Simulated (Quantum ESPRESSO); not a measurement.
# GaP, zinc blende or diamond type, strained in the (001) plane, stepped through biaxial strain in the plane, part 4 of 6

Wanted: a table for GaP, zinc blende or diamond type, strained in the (001) plane against biaxial strain in the plane, and what can be fitted to it.

Quantum ESPRESSO 7.5; plane-wave DFT, PBE, GBRV ultrasoft pseudopotentials.

So far. Step 2 (Relaxing cell and ions of the reference):  The last row is no step: it is a fresh SCF in the final cell with a new plane-wave basis, +0 meV from the row before. Step 3 (Variable-cell relaxation, -4 %):  The last row is no step: it is a fresh SCF in the final cell with a new plane-wave basis, -4 meV from the row before.

## Step 6: Relaxing cell and ions, -3 %

The input, m1.relax.in:

```
&control
  prefix = 'm1.relax'
  outdir = './out'
  pseudo_dir = './pseudo'
  nstep = 40
  forc_conv_thr = 0.001
  calculation = 'vc-relax'
/
&system
  ibrav = 0
  nat = 4
  ntyp = 2
  ecutwfc = 50
  ecutrho = 250
  occupations = 'fixed'
/
&electrons
  conv_thr = 1e-10
  mixing_beta = 0.6
  electron_maxstep = 120
/
&ions
/
&cell
  cell_dofree = 'z'
  press_conv_thr = 0.3
/
ATOMIC_SPECIES
  Ga  69.7230  ga_pbe_v1.4.uspp.F.UPF
  P   30.9738  p_pbe_v1.5.uspp.F.UPF
CELL_PARAMETERS angstrom
  3.77681392782000 0.00000000000000 0.00000000000000
  0.00000000000000 3.77681392782000 0.00000000000000
  0.00000000000000 0.00000000000000 5.49578715600000
ATOMIC_POSITIONS crystal
  Ga  0.000000000000 0.000000000000 0.000000000000
  P   0.500000000000 0.000000000000 0.250000002100
  Ga  0.500000000000 0.500000000000 0.500000000000
  P   0.000000000000 0.500000000000 0.749999997900
K_POINTS automatic
  6 6 6 0 0 0
```

Launch:

```console
OMP_NUM_THREADS=1 mpirun -n 4 pw.x -nk 4 -in m1.relax.in > m1.relax.out
```

The log of the run:

```text
[banner, memory and clock lines left out]
Program PWSCF v.7.5 starts
[...]
Message from routine setup:
[...]
number of electrons       =        48.00
     number of Kohn-Sham states=           24
     kinetic-energy cutoff     =      50.0000  Ry
     charge density cutoff     =     250.0000  Ry
[...]
number of k points=    40
[...]
Dense  grid:    35305 G-vectors     FFT dimensions: (  36,  36,  54)
[...]
Starting wfcs are   32 randomized atomic wfcs
[...]
estimated scf accuracy    <      13.55251420 Ry
[...]
estimated scf accuracy    <       8.18362122 Ry
[...]
estimated scf accuracy    <       0.65808025 Ry
[...]
estimated scf accuracy    <       0.04759325 Ry
[...]
estimated scf accuracy    <       0.00056808 Ry
[...]
estimated scf accuracy    <       0.00040859 Ry
[...]
estimated scf accuracy    <       0.00006561 Ry
[...]
estimated scf accuracy    <       0.00002143 Ry
[...]
estimated scf accuracy    <       0.00000250 Ry
[...]
estimated scf accuracy    <       0.00000009 Ry
[...]
estimated scf accuracy    <          7.4E-09 Ry
[...]
estimated scf accuracy    <          6.8E-09 Ry
[...]
highest occupied level (ev):     8.2177
!    total energy              =    -861.84024313 Ry
     estimated scf accuracy    <          1.0E-11 Ry
[...]
one-electron contribution =    -786.06205743 Ry
     hartree contribution      =     410.58755162 Ry
     xc contribution           =    -109.08204094 Ry
     ewald contribution        =    -377.28369639 Ry
     convergence has been achieved in  13 iterations
[...]
Total force =     0.000000     Total SCF correction =     0.000003
[...]
estimated scf accuracy    <       0.00000589 Ry
[...]
estimated scf accuracy    <       0.00000079 Ry
[...]
estimated scf accuracy    <       0.00000012 Ry
[...]
estimated scf accuracy    <          7.3E-09 Ry
[...]
estimated scf accuracy    <          4.7E-10 Ry
[...]
highest occupied level (ev):     8.1431
!    total energy              =    -861.84100512 Ry
     estimated scf accuracy    <          4.8E-11 Ry
[...]
one-electron contribution =    -787.40672039 Ry
     hartree contribution      =     411.12060768 Ry
     xc contribution           =    -109.06761509 Ry
     ewald contribution        =    -376.48727732 Ry
     convergence has been achieved in   6 iterations
[...]
Total force =     0.000000     Total SCF correction =     0.000001
[...]
estimated scf accuracy    <       0.00001304 Ry
[...]
estimated scf accuracy    <       0.00000176 Ry
[...]
estimated scf accuracy    <       0.00000028 Ry
[...]
estimated scf accuracy    <       0.00000002 Ry
[...]
estimated scf accuracy    <          1.2E-09 Ry
[...]
estimated scf accuracy    <          1.5E-10 Ry
[...]
estimated scf accuracy    <          5.7E-12 Ry
[...]
estimated scf accuracy    <          2.4E-12 Ry
[...]
highest occupied level (ev):     8.0336
!    total energy              =    -861.84170840 Ry
     estimated scf accuracy    <          7.1E-14 Ry
[...]
one-electron contribution =    -789.39487082 Ry
     hartree contribution      =     411.90848734 Ry
     xc contribution           =    -109.04612527 Ry
     ewald contribution        =    -375.30919965 Ry
     convergence has been achieved in   9 iterations
[...]
Total force =     0.000000     Total SCF correction =     0.000000
[...]
estimated scf accuracy    <       0.00000921 Ry
[...]
estimated scf accuracy    <       0.00000124 Ry
[...]
estimated scf accuracy    <       0.00000020 Ry
[...]
estimated scf accuracy    <       0.00000001 Ry
[...]
estimated scf accuracy    <          8.4E-10 Ry
[...]
estimated scf accuracy    <          1.1E-10 Ry
[...]
estimated scf accuracy    <          3.8E-12 Ry
[...]
estimated scf accuracy    <          1.2E-12 Ry
[...]
highest occupied level (ev):     7.9430
!    total energy              =    -861.84189897 Ry
     estimated scf accuracy    <          9.7E-14 Ry
[...]
one-electron contribution =    -791.05185256 Ry
     hartree contribution      =     412.56492910 Ry
     xc contribution           =    -109.02808606 Ry
     ewald contribution        =    -374.32688945 Ry
     convergence has been achieved in   9 iterations
[...]
Total force =     0.000000     Total SCF correction =     0.000000
[...]
estimated scf accuracy    <          3.9E-09 Ry
[...]
estimated scf accuracy    <          5.4E-10 Ry
[...]
estimated scf accuracy    <          7.8E-11 Ry
[...]
estimated scf accuracy    <          5.0E-12 Ry
[...]
highest occupied level (ev):     7.9412
!    total energy              =    -861.84189905 Ry
     estimated scf accuracy    <          5.0E-13 Ry
[...]
one-electron contribution =    -791.08561667 Ry
     hartree contribution      =     412.57830887 Ry
     xc contribution           =    -109.02771809 Ry
     ewald contribution        =    -374.30687315 Ry
     convergence has been achieved in   5 iterations
[...]
Total force =     0.000000     Total SCF correction =     0.000000
[...]
number of electrons       =        48.00
     number of Kohn-Sham states=           24
     kinetic-energy cutoff     =      50.0000  Ry
     charge density cutoff     =     250.0000  Ry
[...]
number of k points=    40
[...]
Dense  grid:    36153 G-vectors     FFT dimensions: (  36,  36,  54)
[...]
Starting wfcs are   32 randomized atomic wfcs
[...]
estimated scf accuracy    <      15.33530070 Ry
[...]
estimated scf accuracy    <       9.94783355 Ry
[...]
estimated scf accuracy    <       0.90682906 Ry
[...]
estimated scf accuracy    <       0.11546031 Ry
[...]
estimated scf accuracy    <       0.00297828 Ry
[...]
estimated scf accuracy    <       0.00103286 Ry
[...]
estimated scf accuracy    <       0.00006244 Ry
[...]
estimated scf accuracy    <       0.00002555 Ry
[...]
estimated scf accuracy    <       0.00000169 Ry
[...]
estimated scf accuracy    <       0.00000001 Ry
[...]
estimated scf accuracy    <       0.00000003 Ry
[...]
estimated scf accuracy    <          1.4E-10 Ry
[...]
estimated scf accuracy    <          2.8E-11 Ry
[...]
estimated scf accuracy    <          1.5E-11 Ry
[...]
highest occupied level (ev):     7.9412
!    total energy              =    -861.84209248 Ry
     estimated scf accuracy    <          3.6E-13 Ry
[...]
one-electron contribution =    -791.08571430 Ry
     hartree contribution      =     412.57820060 Ry
     xc contribution           =    -109.02770564 Ry
     ewald contribution        =    -374.30687314 Ry
     convergence has been achieved in  15 iterations
[...]
Total force =     0.000000     Total SCF correction =     0.000000
[...]
```

Wall time 69 s (4 MPI ranks of Intel Xeon Platinum 8375C at 2.90GHz (Ice Lake), shared host); peak memory 0.45 GiB.

Step by step:

```csv
step,energy less that of the first step (eV),largest force (eV/Å),volume (Å³)
1,0.0000,0.0000,78.39
2,-0.0104,0.0000,78.90
3,-0.0199,0.0000,79.66
4,-0.0225,0.0000,80.30
5,-0.0225,0.0000,80.31
6,-0.0252,0.0000,80.31
```

```csv
"conventional cell, symmetrised",before,after,change
a (Å),3.777,3.777,+0.0 %
b (Å),3.777,3.777,+0.0 %
c (Å),5.496,5.630,+2.4 %
volume (Å³/atom),19.60,20.08,+2.4 %
```

The relaxed structure:

```cif
data_structure
_symmetry_space_group_name_H-M 'P 1'
_symmetry_Int_Tables_number 1
_cell_length_a 3.7768
_cell_length_b 3.7768
_cell_length_c 5.6303
_cell_angle_alpha 90.000
_cell_angle_beta 90.000
_cell_angle_gamma 90.000
_cell_volume 80.31
loop_
_atom_site_label
_atom_site_type_symbol
_atom_site_fract_x
_atom_site_fract_y
_atom_site_fract_z
_atom_site_occupancy
Ga1 Ga 0.00000 0.00000 0.00000 1
P2 P 0.50000 0.00000 0.25000 1
Ga3 Ga 0.50000 0.50000 0.50000 1
P4 P 0.00000 0.50000 0.75000 1
```

 The last row is no step: it is a fresh SCF in the final cell with a new plane-wave basis, -3 meV from the row before.

Numbers from this step:

* free energy: -11725.9590 eV
* valence top, on the run's zero: 7.941 eV

## Step 7: Ground state, -3 %

The input, m1.scf.in:

```
&control
  prefix = 'm1.scf'
  outdir = './out'
  pseudo_dir = './pseudo'
  calculation = 'scf'
  tprnfor = .true.
/
&system
  ibrav = 0
  nat = 4
  ntyp = 2
  ecutwfc = 40
  ecutrho = 200
  occupations = 'fixed'
  nbnd = 28
/
&electrons
  conv_thr = 1e-09
  mixing_beta = 0.6
  electron_maxstep = 120
/
ATOMIC_SPECIES
  Ga  69.7230  ga_pbe_v1.4.uspp.F.UPF
  P   30.9738  p_pbe_v1.5.uspp.F.UPF
CELL_PARAMETERS angstrom
  3.77681392800000 0.00000000000000 0.00000000000000
  0.00000000000000 3.77681392800000 0.00000000000000
  0.00000000000000 0.00000000000000 5.63030780400000
ATOMIC_POSITIONS crystal
  Ga  0.000000000000 0.000000000000 0.000000000000
  P   0.500000000000 0.000000000000 0.249999998300
  Ga  0.500000000000 0.500000000000 0.500000000000
  P   0.000000000000 0.500000000000 0.750000001700
K_POINTS automatic
  6 6 6 0 0 0
```

Launch:

```console
OMP_NUM_THREADS=1 mpirun -n 4 pw.x -nk 4 -in m1.scf.in > m1.scf.out
```

The log of the run:

```text
[banner, memory and clock lines left out]
Program PWSCF v.7.5 starts
[...]
Message from routine setup:
[...]
number of electrons       =        48.00
     number of Kohn-Sham states=           28
     kinetic-energy cutoff     =      40.0000  Ry
     charge density cutoff     =     200.0000  Ry
[...]
number of k points=    40
[...]
Dense  grid:    25827 G-vectors     FFT dimensions: (  36,  36,  48)
[...]
Starting wfcs are   32 randomized atomic wfcs
[...]
estimated scf accuracy    <      14.12017902 Ry
[...]
estimated scf accuracy    <       8.83777333 Ry
[...]
estimated scf accuracy    <       0.68084439 Ry
[...]
estimated scf accuracy    <       0.13495885 Ry
[...]
estimated scf accuracy    <       0.00024784 Ry
[...]
estimated scf accuracy    <       0.00017139 Ry
[...]
estimated scf accuracy    <       0.00009809 Ry
[...]
estimated scf accuracy    <       0.00002169 Ry
[...]
estimated scf accuracy    <       0.00000192 Ry
[...]
estimated scf accuracy    <       0.00000018 Ry
[...]
estimated scf accuracy    <          2.8E-09 Ry
[...]
highest occupied, lowest unoccupied level (ev):     7.9419    9.3589
!    total energy              =    -861.83668462 Ry
     estimated scf accuracy    <          5.5E-11 Ry
[...]
one-electron contribution =    -791.08870400 Ry
     hartree contribution      =     412.58867816 Ry
     xc contribution           =    -109.02978564 Ry
     ewald contribution        =    -374.30687314 Ry
     convergence has been achieved in  12 iterations
[...]
Total force =     0.000000     Total SCF correction =     0.000003
[...]
```

Elapsed: 12 s, on 4 MPI ranks; peak memory 0.37 GiB.

This step gave:

| Item | Value |
| --- | --- |
| free energy | -11725.8855 eV |
| valence top, on the run's zero | 7.942 eV |
| conduction bottom, on the run's zero | 9.359 eV |
| gap by band count | 1.417 eV |

## Step 8: Complex bands with pwcond.x, -3 %

The input, m1.cbs.in:

```
&inputcond
  outdir = './out'
  prefixl = 'm1.scf'
  band_file = 'm1.cbs'
  ikind = 0
  ewind = 4.0
  epsproj = 1e-05
  nz1 = 7
  energy0 = 3.5
  denergy = -0.1
/
3
  0.00000000 0.00000000 1.00000000
  0.50000000 0.00000000 1.00000000
  0.50000000 0.50000000 1.00000000
46
```

Launch:

```console
OMP_NUM_THREADS=1 mpirun -n 4 pwcond.x -in m1.cbs.in > m1.cbs.out
```

The log of the run:

```text
[banner, memory and clock lines left out]
Program PWCOND v.7.5 starts
[citation notice left out]

[...]
./out/m1.scf.save/

     IMPORTANT: XC functional enforced from input :
     Exchange-correlation= PBE
                           (   1   4   3   4   0   0   0)
     Any further DFT definition will be discarded
     Please, verify this is what you really want

     Check: negative core charge=   -0.000001
     Reading collected, re-writing distributed wavefunctions

===== INPUT FILE containing the left lead =====

     GEOMETRY:

[...]
0.4384719   0.0000000   3.4000000
 Left moving states:
   k1(2pi/a)   k2(2pi/a)   E-Ef (eV)
  -0.4384719   0.0000000   3.4000000
[... further energies and points left out ...]
---  E-Ef =   -0.9000000  k =    0.5000000   0.5000000
---  ie =         45  ik =          3
 Nchannels of the left tip =            0
 Right moving states:
   k1(2pi/a)   k2(2pi/a)   E-Ef (eV)
 Left moving states:
   k1(2pi/a)   k2(2pi/a)   E-Ef (eV)

---  E-Ef =   -1.0000000  k =    0.5000000   0.5000000
---  ie =         46  ik =          3
 Nchannels of the left tip =            0
 Right moving states:
   k1(2pi/a)   k2(2pi/a)   E-Ef (eV)
 Left moving states:
   k1(2pi/a)   k2(2pi/a)   E-Ef (eV)

[...]
```

Wall time 1.8 min (4 MPI ranks); peak memory 0.3 GiB.

K across = (0, 0) in the cell's reciprocal vectors; values within 0.0025 1/Å of each other count once, columns are sorted by size at each energy, a dash where no further value was kept. Im kz of the slowest decaying states against energy, zero at the highest filled level of the SCF mesh:

```csv
energy (eV),decay 1 (Å⁻¹),decay 2 (Å⁻¹),decay 3 (Å⁻¹)
-1.00,0.847,1.64,1.97
-0.90,0.831,1.63,1.95
-0.80,0.816,1.62,1.94
-0.60,0.783,1.61,1.92
-0.50,0.767,1.60,1.91
-0.40,0.75,1.60,1.90
-0.30,0.028,0.733,1.59
-0.10,0.077,0.698,1.58
0.00,0.007,0.09,0.679
0.10,0.097,0.1,0.66
0.20,0.108,0.134,0.641
0.30,0.114,0.16,0.621
0.50,0.121,0.198,0.579
0.60,0.123,0.213,0.556
0.70,0.124,0.225,0.533
0.80,0.124,0.235,0.509
0.90,0.122,0.243,0.483
1.10,0.116,0.257,0.428
1.20,0.11,0.262,0.396
1.30,0.103,0.266,0.363
1.40,0.094,0.269,0.325
1.60,0.066,0.23,0.272
1.70,0.041,0.158,0.273
1.80,0.054,0.273,1.44
1.90,0.1,0.272,1.44
2.00,0.067,0.27,1.43
2.20,0.264,1.41,1.62
2.30,0.261,1.41,1.61
2.40,0.256,1.40,1.60
2.50,0.25,1.39,1.59
2.60,0.244,1.38,1.58
2.80,0.229,1.37,1.56
2.90,0.22,1.36,1.55
3.00,0.209,1.35,1.54
3.10,0.034,0.198,1.34
3.30,0.043,0.169,1.33
3.40,0.023,0.151,1.32
3.50,0.13,1.31,1.48
```

(Continued in part 5 of 6.)

[Logs are printed without paths, hosts, clocks, repeated set-up lines and the standing remarks that a program may print on its own settings, such as how far it seeks lower states.]

[Hosts, paths, dates, database ids (printed as entryN), source tags and the programs' standing remarks are cut or masked in the printed files.]

[Maps of the electrostatic potential energy from the unnamed code leave out the sawtooth potential of an applied field or a dipole correction, so their vacuum need not be flat; planar profiles and work functions include it.]
